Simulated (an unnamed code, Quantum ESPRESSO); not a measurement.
# vacuum gap of 5.0 Å between two Pd(100) faces: ballistic transmission, part 3 of 4

Aim: the zero-bias transmission with pwcond for this junction: vacuum gap of 5.0 Å between two Pd(100) faces.

Quantum ESPRESSO 7.5; plane-wave DFT, PBE, GBRV ultrasoft pseudopotentials; cross-check by the unnamed code with PAW datasets.

So far. Step 2 (SCF with pw.x): The run needed 15 iterations to bring the estimated error under 1e-07 Ry; the largest force on any atom, held or free, is 0.08 eV/Å.

## 4. The open system

Level of this step: transmission by pwcond, lead and junction from one cell; plane-wave DFT, PBE, GBRV ultrasoft pseudopotentials (Quantum ESPRESSO).

Contents of cond.w.in:

```
&inputcond
  outdir = './out'
  prefixt = 'scf'
  tran_file = 'cond.w.dat'
  bdl = 2.8284271247
  bds = 12.4012889797
  ikind = 1
  ewind = 6.0
  epsproj = 1e-07
  nz1 = 7
  energy0 = 0.4
  denergy = -0.4
/
15
  0.00000000 0.00000000 0.01562500
  0.00000000 0.12500000 0.06250000
  0.00000000 0.25000000 0.06250000
  0.00000000 0.37500000 0.06250000
  0.00000000 0.50000000 0.03125000
  0.12500000 0.12500000 0.06250000
  0.12500000 0.25000000 0.12500000
  0.12500000 0.37500000 0.12500000
  0.12500000 0.50000000 0.06250000
  0.25000000 0.25000000 0.06250000
  0.25000000 0.37500000 0.12500000
  0.25000000 0.50000000 0.06250000
  0.37500000 0.37500000 0.06250000
  0.37500000 0.50000000 0.06250000
  0.50000000 0.50000000 0.01562500
3
```

The run is started by

```sh
OMP_NUM_THREADS=1 mpirun -n 4 pwcond.x -in cond.w.in > cond.w.out
```

What it wrote:

```text
[banner, memory and clock lines left out]
Program PWCOND v.7.5 starts
[citation notice left out]

[...]
./out/scf.save/

[...]
negative rho (up, down):  1.240E+00 0.000E+00
     Reading collected, re-writing distributed wavefunctions

===== INPUT FILE containing all the regions =====

     GEOMETRY:

     lattice parameter (alat)  =       5.2648  a.u.
     the volume                =    1809.7021 (a.u.)^3
     the cross section         =      27.7179 (a.u.)^2
     l of the unit cell        =      12.4013 (alat)
     number of atoms/cell      =           16
     number of atomic types    =            1

     crystal axes: (cart. coord. in units of alat)
               a(1) = (  1.0000  0.0000  0.0000 )
               a(2) = (  0.0000  1.0000  0.0000 )
               a(3) = (  0.0000  0.0000 12.4013 )

   Cartesian axes

     site n.     atom                  positions (alat units)
          1        Pd     tau(  1)=(  0.0000  0.0000 12.4013  )
          2        Pd     tau(  2)=(  0.5000  0.5000  0.7071  )
          3        Pd     tau(  3)=(  0.0000  0.0000  1.4142  )
          4        Pd     tau(  4)=(  0.5000  0.5000  2.1213  )
          5        Pd     tau(  5)=(  0.0000  0.0000  2.8284  )
          6        Pd     tau(  6)=(  0.5000  0.5000  3.5355  )
          7        Pd     tau(  7)=(  0.0000  0.0000  4.2426  )
          8        Pd     tau(  8)=(  0.5000  0.5000  4.9497  )
          9        Pd     tau(  9)=(  0.0000  0.0000  6.7444  )
         10        Pd     tau( 10)=(  0.5000  0.5000  7.4515  )
         11        Pd     tau( 11)=(  0.0000  0.0000  8.1586  )
         12        Pd     tau( 12)=(  0.5000  0.5000  8.8658  )
         13        Pd     tau( 13)=(  0.0000  0.0000  9.5729  )
         14        Pd     tau( 14)=(  0.5000  0.5000 10.2800  )
         15        Pd     tau( 15)=(  0.0000  0.0000 10.9871  )
         16        Pd     tau( 16)=(  0.5000  0.5000 11.6942  )

     nr1s                      =           24
     nr2s                      =           24
     nr3s                      =          270
     nr1sx                     =           24
     nr2sx                     =           24
     nr3sx                     =          270
     nr1                       =           24
     nr2                       =           24
     nr3                       =          300
     nr1x                      =           24
     nr2x                      =           24
     nr3x                      =          300

 _______________________________
  Radii of nonlocal spheres:

     type       ibeta     ang. mom.          radius (alat units)
       Pd         1         0                    0.4428
       Pd         2         0                    0.4428
       Pd         3         1                    0.4428
       Pd         4         1                    0.4428
       Pd         5         2                    0.4428
       Pd         6         2                    0.4428
----- General information -----

--- T calc. with identical leads (ikind=1) ---

     nrx                       =           24
     nry                       =           24
     nz1                       =            7

     energy0               =         4.0E-01
     denergy               =        -4.0E-01
     nenergy               =          3
     ecut2d                =         4.0E+01
     ewind                 =         6.0E+00
     epsproj               =         1.0E-07

     number of k_|| points=   15
                       cryst. coord.
        k(    1) = (   0.0000000   0.0000000), wk =   0.0156250
        k(    2) = (   0.0000000   0.1250000), wk =   0.0625000
[...]
k(   15) = (   0.5000000   0.5000000), wk =   0.0156250
----- Information about left/right lead -----

     nocros                   =           18
     noins                    =           54
     norb                     =           90
     norbf                    =          234
     nrz                      =           62

      iorb      type   ibeta   ang. mom.   m       position (alat)
        1        1       1        0        1   taunew(   1)=(  0.0000  0.0000  0.0000)
        2        1       2        0        1   taunew(   2)=(  0.0000  0.0000  0.0000)
[...]
90        1       6        2        5   taunew(  90)=(  0.0000  0.0000  2.8284)
----- Information about scattering region -----

     noins                    =          198
     norb                     =          234
     norbf                    =          234
     nrz                      =          208

      iorb      type   ibeta   ang. mom.   m       position (alat)
        1        1       1        0        1   taunew(   1)=(  0.0000  0.0000  0.0000)
        2        1       2        0        1   taunew(   2)=(  0.0000  0.0000  0.0000)
[...]
234        1       6        2        5   taunew( 234)=(  0.0000  0.0000  9.5729)
 ngper, shell number =           89          15
 ngper, n2d =           89          87
---  E-Ef =    0.4000000  k =    0.0000000   0.0000000
---  ie =          1  ik =          1
 Nchannels of the left tip =            1
 Right moving states:
   k1(2pi/a)   k2(2pi/a)   E-Ef (eV)
   0.4369265  -0.0000035   0.4000000
 Left moving states:
   k1(2pi/a)   k2(2pi/a)   E-Ef (eV)
  -0.4369265  -0.0000035   0.4000000

 to transmit
 Band j to band i transmissions and reflections:
    j         i     |T_ij|^2    |R_ij|^2

    1 -->     1     0.33871     0.66129
   Total T_j, R_j =    0.33871  0.66129

E-Ef(ev), T(x2 spins) =    0.4000000   0.6774137
---  E-Ef =    0.0000000  k =    0.0000000   0.0000000
---  ie =          2  ik =          1
 Nchannels of the left tip =            3
 Right moving states:
   k1(2pi/a)   k2(2pi/a)   E-Ef (eV)
  -0.3395799  -0.0000060   0.0000000
  -0.3395799  -0.0000060   0.0000000
   0.3763787  -0.0000037   0.0000000
 Left moving states:
   k1(2pi/a)   k2(2pi/a)   E-Ef (eV)
   0.3395799  -0.0000060   0.0000000
   0.3395799  -0.0000060   0.0000000
  -0.3763788  -0.0000037   0.0000000

 to transmit
 Band j to band i transmissions and reflections:
    j         i     |T_ij|^2    |R_ij|^2

    1 -->     1     0.00003     0.00003
    1 -->     2     0.00000     0.99994
    1 -->     3     0.00000     0.00000
   Total T_j, R_j =    0.00003  0.99997

    2 -->     1     0.00000     0.99994
    2 -->     2     0.00003     0.00003
    2 -->     3     0.00000     0.00000
   Total T_j, R_j =    0.00003  0.99997

    3 -->     1     0.00000     0.00000
    3 -->     2     0.00000     0.00000
    3 -->     3     0.26595     0.73405
   Total T_j, R_j =    0.26595  0.73405

E-Ef(ev), T(x2 spins) =    0.0000000   0.5320428
---  E-Ef =   -0.4000000  k =    0.0000000   0.0000000
---  ie =          3  ik =          1
 Nchannels of the left tip =            4
 Right moving states:
   k1(2pi/a)   k2(2pi/a)   E-Ef (eV)
   0.2474388  -0.0000011  -0.4000000
   0.3120950  -0.0000040  -0.4000000
   0.4533678  -0.0000061  -0.4000000
   0.4533678  -0.0000061  -0.4000000
 Left moving states:
   k1(2pi/a)   k2(2pi/a)   E-Ef (eV)
  -0.2474388  -0.0000011  -0.4000000
  -0.3120951  -0.0000040  -0.4000000
  -0.4533678  -0.0000061  -0.4000000
  -0.4533678  -0.0000061  -0.4000000

 to transmit
 Band j to band i transmissions and reflections:
    j         i     |T_ij|^2    |R_ij|^2

    1 -->     1     0.00000     1.00000
    1 -->     2     0.00000     0.00000
    1 -->     3     0.00000     0.00000
    1 -->     4     0.00000     0.00000
   Total T_j, R_j =    0.00000  1.00000

    2 -->     1     0.00000     0.00000
    2 -->     2     0.21697     0.78303
    2 -->     3     0.00000     0.00000
    2 -->     4     0.00000     0.00000
   Total T_j, R_j =    0.21697  0.78303

    3 -->     1     0.00000     0.00000
    3 -->     2     0.00000     0.00000
    3 -->     3     0.00001     0.00000
    3 -->     4     0.00000     0.99998
   Total T_j, R_j =    0.00001  0.99999

    4 -->     1     0.00000     0.00000
    4 -->     2     0.00000     0.00000
    4 -->     3     0.00000     0.99998
    4 -->     4     0.00001     0.00000
   Total T_j, R_j =    0.00001  0.99999

E-Ef(ev), T(x2 spins) =   -0.4000000   0.4339967
 ngper, shell number =           91          45
 ngper, n2d =           91          91
[... further energies and points left out ...]
---  E-Ef =    0.4000000  k =    0.5000000   0.5000000
---  ie =          1  ik =         15
 Nchannels of the left tip =            0
 Right moving states:
   k1(2pi/a)   k2(2pi/a)   E-Ef (eV)
 Left moving states:
   k1(2pi/a)   k2(2pi/a)   E-Ef (eV)

 to transmit
          E-Ef(ev), T =    0.4000000   0.0000000
---  E-Ef =    0.0000000  k =    0.5000000   0.5000000
---  ie =          2  ik =         15
 Nchannels of the left tip =            2
 Right moving states:
   k1(2pi/a)   k2(2pi/a)   E-Ef (eV)
  -0.1734510  -0.0000078   0.0000000
  -0.1734510  -0.0000078   0.0000000
 Left moving states:
   k1(2pi/a)   k2(2pi/a)   E-Ef (eV)
   0.1734509  -0.0000078   0.0000000
   0.1734509  -0.0000078   0.0000000

 to transmit
 Band j to band i transmissions and reflections:
    j         i     |T_ij|^2    |R_ij|^2

    1 -->     1     0.00026     0.36838
    1 -->     2     0.00000     0.63136
   Total T_j, R_j =    0.00026  0.99974

    2 -->     1     0.00000     0.63136
    2 -->     2     0.00026     0.36838
   Total T_j, R_j =    0.00026  0.99974

E-Ef(ev), T(x2 spins) =    0.0000000   0.0010507
---  E-Ef =   -0.4000000  k =    0.5000000   0.5000000
---  ie =          3  ik =         15
 Nchannels of the left tip =            4
 Right moving states:
   k1(2pi/a)   k2(2pi/a)   E-Ef (eV)
  -0.2864048  -0.0000079  -0.4000000
  -0.2864048  -0.0000079  -0.4000000
  -0.4179420  -0.0000079  -0.4000000
  -0.4179746  -0.0000009  -0.4000000
 Left moving states:
   k1(2pi/a)   k2(2pi/a)   E-Ef (eV)
   0.2864048  -0.0000079  -0.4000000
   0.2864048  -0.0000079  -0.4000000
   0.4179419  -0.0000079  -0.4000000
   0.4179746  -0.0000009  -0.4000000

 to transmit
 Band j to band i transmissions and reflections:
    j         i     |T_ij|^2    |R_ij|^2

    1 -->     1     0.00032     0.07644
    1 -->     2     0.00000     0.92324
    1 -->     3     0.00000     0.00000
    1 -->     4     0.00000     0.00000
   Total T_j, R_j =    0.00032  0.99968

    2 -->     1     0.00000     0.92324
    2 -->     2     0.00032     0.07644
    2 -->     3     0.00000     0.00000
    2 -->     4     0.00000     0.00000
   Total T_j, R_j =    0.00032  0.99968

    3 -->     1     0.00000     0.00000
    3 -->     2     0.00000     0.00000
    3 -->     3     0.00040     0.99960
    3 -->     4     0.00000     0.00000
   Total T_j, R_j =    0.00040  0.99960

    4 -->     1     0.00000     0.00000
    4 -->     2     0.00000     0.00000
    4 -->     3     0.00000     0.00000
    4 -->     4     0.00043     0.99957
   Total T_j, R_j =    0.00043  0.99957

E-Ef(ev), T(x2 spins) =   -0.4000000   0.0029640
   T_tot     0.40000      0.11232E+00
   T_tot     0.00000      0.11652E+00
   T_tot    -0.40000      0.17729E+00

[...]
```

Hardware: 4 MPI ranks of Arm Neoverse V1, shared host.

The run finished, but its numbers are not taken as the system's. The fault: channel counts that differ from the second code's on over 12 % of the mesh's weight.

[end of part 3 of 4]

[Logs are printed without paths, hosts, clocks, repeated set-up lines and the standing remarks that a program may print on its own settings, such as how far it seeks lower states.]

[Hosts, paths, dates, database ids (printed as entryN), source tags and the programs' standing remarks are cut or masked in the printed files.]

[Maps of the electrostatic potential energy from the unnamed code leave out the sawtooth potential of an applied field or a dipole correction, so their vacuum need not be flat; planar profiles and work functions include it.]
